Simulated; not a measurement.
# Calculated records

```
Mo wire along [110], 11 atoms a period: bands along the axis
1.0
    13.12000    0.00000    0.00000
     0.00000   11.26900    0.00000
     0.00000    0.00000    4.22894
Mo
11
Direct
  0.27695 0.50000 0.00000
  0.38840 0.69329 0.00000
  0.50000 0.50000 0.00000
  0.61160 0.69329 0.00000
  0.72305 0.50000 0.00000
  0.37018 0.50000 0.50000
  0.50000 0.31980 0.50000
  0.50000 0.68019 0.50000
  0.62982 0.50000 0.50000
  0.38840 0.30670 0.00000
  0.61160 0.30670 0.00000
# method: DFT PBE, plane waves, PAW; relaxation of a wire's period; PAW set soft_1 (and 1 further level or step)
# program: unnamed code
# settings of one run: cutoff 420 eV, 1×1×18 k-mesh, Fermi-Dirac occupations, smearing width 0.05 eV, PAW set soft 1
# cost: 2 runs, 3 min in all on 4 threads of Arm Neoverse V1, shared host (the runs of this entry)
# notes: Values taken over the cell’s volume include its vacuum.
# cell length, PBE: 4.229 Å
# ballistic conductance by band crossings, a lower bound, PBE: 3 G₀
```

```
Al wire along [110], 14 atoms a period: bands along the axis
1.0
    14.88000    0.00000    0.00000
     0.00000   15.37000    0.00000
     0.00000    0.00000    2.67740
Al
14
Direct
  0.35366 0.31262 0.00000
  0.36314 0.50000 0.00000
  0.64634 0.31262 0.00000
  0.63686 0.50000 0.00000
  0.21981 0.40865 0.50000
  0.21981 0.59135 0.50000
  0.50000 0.22783 0.50000
  0.50000 0.40538 0.50000
  0.50000 0.59462 0.50000
  0.50000 0.77217 0.50000
  0.78019 0.40865 0.50000
  0.78019 0.59135 0.50000
  0.35366 0.68738 0.00000
  0.64634 0.68738 0.00000
# method: DFT PBE, plane waves, PAW; relaxation of a wire's period; PAW set soft_1 (and 1 further level or step)
# program: unnamed code
# settings of one run: cutoff 420 eV, 1×1×29 k-mesh, Fermi-Dirac occupations, smearing width 0.05 eV, PAW set soft 1
# cost: 2 runs, 80 s in all on 4 threads of Arm Neoverse V1, shared host (the runs of this entry)
# notes: Values taken over the cell’s volume include its vacuum.
# cell length, PBE: 2.677 Å
# ballistic conductance by band crossings, a lower bound, PBE: 17 G₀
```

[Logs are printed without paths, hosts, clocks, repeated set-up lines and the standing remarks that a program may print on its own settings, such as how far it seeks lower states.]

[Hosts, paths, dates, database ids (printed as entryN), source tags and the programs' standing remarks are cut or masked in the printed files.]
